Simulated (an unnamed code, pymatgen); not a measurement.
# Powder indexing, worked

The list is the powder pattern of one crystalline phase, taken with Cu Kα1 X-rays, λ = 1.54056 Å. It contains Pb, Ge, Ga and Zn. Its calculated density is 7.65 g/cm³.

Simulated with pymatgen: kinematic powder X-ray diffraction, neutral independent atoms without anomalous dispersion, Lorentz-polarisation factor of an unpolarised beam without monochromator; isotropic B of 0.46 Å² (Pb), 0.65 Å² (Ge), 0.67 Å² (Ga) and 0.94 Å² (Zn). Listed are the 25 strongest lines between 0° and 70°, the first 20.

2θ in degrees (relative intensity): 16.872 (41), 19.426 (2.1), 24.815 (11), 30.160 (100), 31.020 (9.0), 34.124 (8.1), 35.379 (52), 39.440 (21), 40.676 (0.6), 42.651 (37), 46.779 (4.4), 47.753 (5.0), 49.972 (11), 50.900 (18), 52.221 (3.5), 54.011 (8.3), 57.429 (2.6), 58.649 (10), 59.990 (3.9), 60.311 (26)

Find the lattice, the cell and the symmetry.

The lines index on tetragonal axes, where 1/d² = (h² + k²)/a² + l²/c². Least squares over the listed lines gives 1/a² = 0.038904 and 1/c² = 0.009068 Å⁻².

| 2θ (°) | 1/d² obs | hkl | 1/d² calc |
| --- | --- | --- | --- |
| 16.872 | 0.03627 | 002 | 0.03627 |
| 19.426 | 0.04797 | 101 | 0.04797 |
| 24.815 | 0.07781 | 110 | 0.07781 |
| 30.160 | 0.11408 | 112 | 0.11408 |
| 31.020 | 0.12052 | 103 | 0.12052 |
| 34.124 | 0.14509 | 004 | 0.14509 |
| 35.379 | 0.15561 | 200 | 0.15562 |
| 39.440 | 0.19189 | 202 | 0.19189 |
| 40.676 | 0.20359 | 211 | 0.20359 |
| 42.651 | 0.22290 | 114 | 0.22290 |
| 46.779 | 0.26561 | 105 | 0.26561 |
| 47.753 | 0.27613 | 213 | 0.27613 |
| 49.972 | 0.30071 | 204 | 0.30071 |
| 50.900 | 0.31123 | 220 | 0.31123 |
| 52.221 | 0.32645 | 006 | 0.32645 |
| 54.011 | 0.34750 | 222 | 0.34750 |
| 57.429 | 0.38904 | 310 | 0.38904 |
| 58.649 | 0.40426 | 116 | 0.40426 |
| 59.990 | 0.42122 | 215 | 0.42122 |
| 60.311 | 0.42532 | 312 | 0.42531 |

Cell: a = 5.0699 Å, c = 10.5013 Å; volume 269.9 Å³.

All indices obey h+k+l=2n, so the lattice is body-centred (I). The space group sets no further condition on zones or rows. Absences alone leave I4, I-4, I4/m, I422, I4mm, I-4m2, I-42m and I4/mmm; intensities must choose among them.

The cell's mass is ρV/1.6605 = 1244 u, which 2 × ZnGaGePb2 (622.17 u each) matches.

The pattern was computed from this structure, ZnGaGePb2, I4mm (no. 107):

| site | atom | x | y | z |
| --- | --- | --- | --- | --- |
| 4b | Pb | 0 | 1/2 | 0.3507 |
| 2a | Ge | 1/2 | 1/2 | 0.4871 |
| 2a | Ga | 0 | 0 | 0.2181 |
| 2a | Zn | 1/2 | 1/2 | 0.1150 |

A made-up structure: cell and coordinates come from a r2SCAN relaxation of a made-up starting structure.

Run times and hardware (ZnGaGePb2), all on 4 threads of Arm Neoverse V1, shared host:

| program | run | level | atoms | k-mesh | cutoff | wall time |
| --- | --- | --- | --- | --- | --- | --- |
| pymatgen | X-ray powder pattern | – | – | – | – | 1.5 s |
| unnamed code | cell relaxation | r2SCAN | 5 | 8×8×8 | 500 eV | 2.7 min |

[A formula made up here can match a known compound.]
